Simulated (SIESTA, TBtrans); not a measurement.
# Tunnelling through CaO(001) between Ta(100) leads: decay constant, prefactor and transmission at seven layers

## Problem

The resistance of a tunnel junction rises roughly exponentially with the thickness of its insulator. If a few thin barriers fix that exponential, the resistance of a thicker one follows without another transport calculation.

The junction here is a computed model: rock-salt CaO(001) between two Ta(100) leads, with the oxide strained to the metal's surface net. Its transmission $T$ at the Fermi level, per surface cell and averaged over parallel momenta, is $5.40\times10^{-4}$, $1.63\times10^{-4}$, $3.50\times10^{-5}$ and $1.28\times10^{-5}$ for $d=3$, 4, 5 and 6 layers of CaO. Multiplied by $2e^2/h$, it is the zero-temperature conductance of a surface cell.

| quantity | symbol | value | unit | origin |
| --- | --- | --- | --- | --- |
| withheld number of layers | $d^*$ | 7 | layers | setting of the series |
| thickness of one layer of the insulator | $t$ | 2.44 | Å | from the cells |

Constants: $\hbar^2/2m_0$ = 3.81 eV Å².

The layer thickness is half the growth of the cell when two layers are added.

1. Show why $\ln T$ should be a straight line in the thickness, and in which direction the first corrections bend it.
2. Fit the line. Find the decay constant, the prefactor and the barrier height they suggest.
3. Predict $T$ at seven layers from all four rows, with a standard error, and again from the two thickest rows alone.
4. Compare both predictions with the full calculation at seven layers and find what causes the miss.

## Decay inside the barrier

Let the Fermi level lie a depth $\varphi$ below or above the nearest band edge of the insulator, measured as a positive energy. For a parabolic band of mass $m^*$,

$$-\frac{\hbar^2}{2m^*}\psi''+\varphi\,\psi=0,\qquad \psi\sim e^{\pm\kappa z},\qquad \frac{\hbar^2\kappa^2}{2m^*}=\varphi .$$

Matching $\psi$ and its slope at both faces of a barrier of thickness $L=td$ gives

$$T=\frac{1}{1+C\sinh^2\kappa L}.$$

For equal masses and a metal wavenumber $k$, $C=(k^2+\kappa^2)^2/4k^2\kappa^2$. For real faces, $C$ is left as a parameter. Once $\kappa L$ exceeds one,

$$\ln T\simeq\ln\frac4C-2\kappa L+\left(2-\frac4C\right)e^{-2\kappa L}.$$

The first two terms are the straight line, with slope $-\beta=-2\kappa$ per unit length. The last term is the thin-barrier correction. When the prefactor $4/C$ is below 2, it lifts the thinnest rows.

The average over parallel momenta is a sum of such exponentials. As $L$ grows, the slowest one takes over and the local slope weakens towards $2\kappa_{\min}$. Both corrections therefore bend the curve upwards, and a line fitted to thin barriers should predict too *little* transmission for a thick one.

## The fitted line

The two-layer junction has no bulk-like barrier and is kept out of the fit.

Further members of the series, neither fitted nor withheld (no bulk-like barrier) (computed: TBtrans 5.4.2, PBE, numerical atomic orbitals (DZP), PseudoDojo norm-conserving files converted to PSML; Hamiltonian of the periodic cell between leads' self-energies):

| layers | transmission |
| --- | --- |
| 2 | 0.00384 |

With $Y=\ln T$, the fitted rows give the following sums.

Fitted rows; u = d less its mean, w = Y less its mean; the sums of the last two columns are S_xx and S_xy (computed: TBtrans 5.4.2, PBE, numerical atomic orbitals (DZP), PseudoDojo norm-conserving files converted to PSML; Hamiltonian of the periodic cell between leads' self-energies):

| transmission a surface cell at the Fermi level | d (layers) | Y | u | w | u² | u·w |
| --- | --- | --- | --- | --- | --- | --- |
| 5.40×10⁻⁴ | 3 | −7.524 | −1.5 | 1.9190 | 2.2500 | −2.8785 |
| 1.63×10⁻⁴ | 4 | −8.722 | −0.5 | 0.7210 | 0.2500 | −0.3605 |
| 3.50×10⁻⁵ | 5 | −10.260 | 0.5 | −0.8170 | 0.2500 | −0.4085 |
| 1.28×10⁻⁵ | 6 | −11.266 | 1.5 | −1.8230 | 2.2500 | −2.7345 |
| sum | 18 | −37.772 |  |  | 5.0000 | −6.3820 |
| mean | 4.5 | −9.4430 |  |  |  |  |

Least squares gives the slope per layer, $b$, and the intercept, $a$:

$$b=\frac{S_{xy}}{S_{xx}}=\frac{-6.3820}{5.0000}=-1.276\ \text{per layer},$$

$$a=\bar Y-b\bar X=-9.4430-(-1.276)\times4.5=-3.7010 .$$

The prefactor is $e^{a}$, roughly 0.025. It is not a pure measure of matching at the faces: it also contains the momentum average, and it depends on where the barrier is taken to begin. Moving that origin by one layer changes it by a factor of between three and four.

Per unit length, the decay constant of the probability is

$$\beta=-\frac{b}{t}=\frac{1.276}{2.440\ \text{Å}}=0.523\ \text{Å}^{-1},$$

and the thickness that costs one decade of transmission is

$$d_{10}=\frac{\ln 10}{0.523\ \text{Å}^{-1}}=4.40\ \text{Å}.$$

With the free-electron mass, the apparent barrier height is

$$\varphi_{\rm app}=\frac{\hbar^2}{2m_0}\left(\frac{\beta}{2}\right)^2=3.81\ \text{eV Å}^2\times\left(\frac{0.523\ \text{Å}^{-1}}{2}\right)^2=0.261\ \text{eV}.$$

By the definition of $\kappa$, this is the product $\varphi\,m^*/m_0$, so a mass below $m_0$ means a deeper barrier. It should not be read as a band offset.

## Prediction at seven layers

The residuals show how well the line holds.

Residuals of the line, Y less (intercept + slope × d) (arithmetic):

| d | Y | line | residual |
| --- | --- | --- | --- |
| 3 | −7.524 | −7.5290 | 0.0050 |
| 4 | −8.722 | −8.8050 | 0.0830 |
| 5 | −10.260 | −10.0810 | −0.1790 |
| 6 | −11.266 | −11.3570 | 0.0910 |

The root of the sum of their squares, divided by $n-2=2$ before the root is taken, is $s=0.15$. The error of a new row combines its own scatter with the errors of the mean and of the slope:

$$\sigma_{\rm pred}=s\sqrt{1+\frac1n+\frac{(d^*-\bar X)^2}{S_{xx}}}=0.15\sqrt{1+\frac14+\frac{2.500^2}{5.0000}}=0.24 .$$

The calculations are deterministic, so this is a yardstick for the misfit of the law, not a probability. The line predicts

$$T^*=\exp(-3.7010-1.276\times7)=3.26\times10^{-6}.$$

The two thickest rows alone, continued by one layer, give

$$T_2^*=1.28\times10^{-5}\times\frac{1.28\times10^{-5}}{3.50\times10^{-5}}=1.28\times10^{-5}\times0.3657=4.68\times10^{-6}.$$

## Comparison and the cause of the miss

The reference is a full transport calculation of the seven-layer junction with the same functional (PBE) and the same method as the fitted rows.

| quantity | estimate | reference | unit | estimate less reference |
| --- | --- | --- | --- | --- |
| transmission a surface cell at the Fermi level at the withheld number of layers, least-squares line | 3.26×10⁻⁶ | 2.34×10⁻⁶ (a) | – | +9.20×10⁻⁷ (+39 %) |
| the same, from two rows | 4.68×10⁻⁶ | 2.34×10⁻⁶ (a) | – | +2.34×10⁻⁶ (+100 %) |

(a) Full calculation of the withheld thickness, by TBtrans 5.4.2, PBE, numerical atomic orbitals (DZP), PseudoDojo norm-conserving files converted to PSML; Hamiltonian of the periodic cell between leads' self-energies.

The line is 39 % too high, which is about 0.33 in $\ln T$ and between one and two standard errors. The two-row estimate is too high by a factor of two.

Neither correction from the derivation explains this, since both would make the line too low. The thin-barrier term is also too small: at three layers it is at most about 0.04 in $\ln T$.

The ratios of successive transmissions show the cause:

- from an odd to an even number of layers: about 0.30 (3 to 4) and 0.37 (5 to 6);
- from an even to an odd number: about 0.21 (4 to 5) and 0.18 (6 to 7).

The step from 2 to 3 layers is left out here, since the two-layer junction has no bulk-like barrier. Junctions with an odd number of layers transmit less than their even neighbours suggest. The two-row estimate took a weak odd-to-even step and applied it where a strong even-to-odd step was due.

Within the odd junctions the exponential law holds closely. Two added layers multiply $T$ by about 0.065 from 3 to 5 and by about 0.067 from 5 to 7. Continuing the first ratio would have missed the reference by only about 3 %, though this choice was made with the reference in view and has been tested once.

The full calculation also shows that much of the alternation belongs to narrow structure in energy at the Fermi level: averaging the transmission over the thermal spread of energies lowers it by about a quarter in the odd junctions and by about two fifths in the even ones, and leaves less than half of the alternation. The simple law, with one smooth decay constant, has no such structure. What produces it is not settled by these numbers. The computed cells with odd and even numbers of layers also differ by one metal plane, so the alternation can't be ascribed to the oxide alone.

## What the result says about Ta/CaO/Ta

Between three and seven layers, CaO acts as a simple exponential barrier with $\beta$ near 0.5 Å⁻¹, on which an odd–even alternation is superposed. A line through both kinds of junction gives the average decay, but its prediction one layer further on is good only to some tens of per cent. A slope from two neighbouring thicknesses is unsafe, and thicknesses of equal parity should be compared.

The test says nothing about the error of PBE, which the fitted rows and the reference share. Its gap is too small, which probably makes the barrier too shallow and $\beta$ too low. At seven layers, a $\beta$ larger by ten per cent would cut the transmission by a factor of about two and a half, more than the whole miss of the line. For a real junction, the barrier height may therefore be a greater doubt than the extrapolation.

Measured cost of this study's runs, whether or not they are used above (PBE, basis DZP), all on 4 MPI ranks of Intel Xeon 6975P-C (Granite Rapids), shared host:

| program | run | atoms | k-mesh | transverse mesh | runs | wall time |
| --- | --- | --- | --- | --- | --- | --- |
| SIESTA | relaxation | 16 to 27 | 4×4×1 | – | 6 | 3 to 6.3 min each |
| SIESTA | SCF | 4 to 27 | 8×8×2 | 16×16 | 12 | 16 s to 2.8 min each |
| TBtrans | transmission | 16 to 27 | 8×8×2 | 16×16 | 6 | 74 to 82 s each |

Each time is that of one step. Some steps read the files of earlier runs, which need not all be listed here.
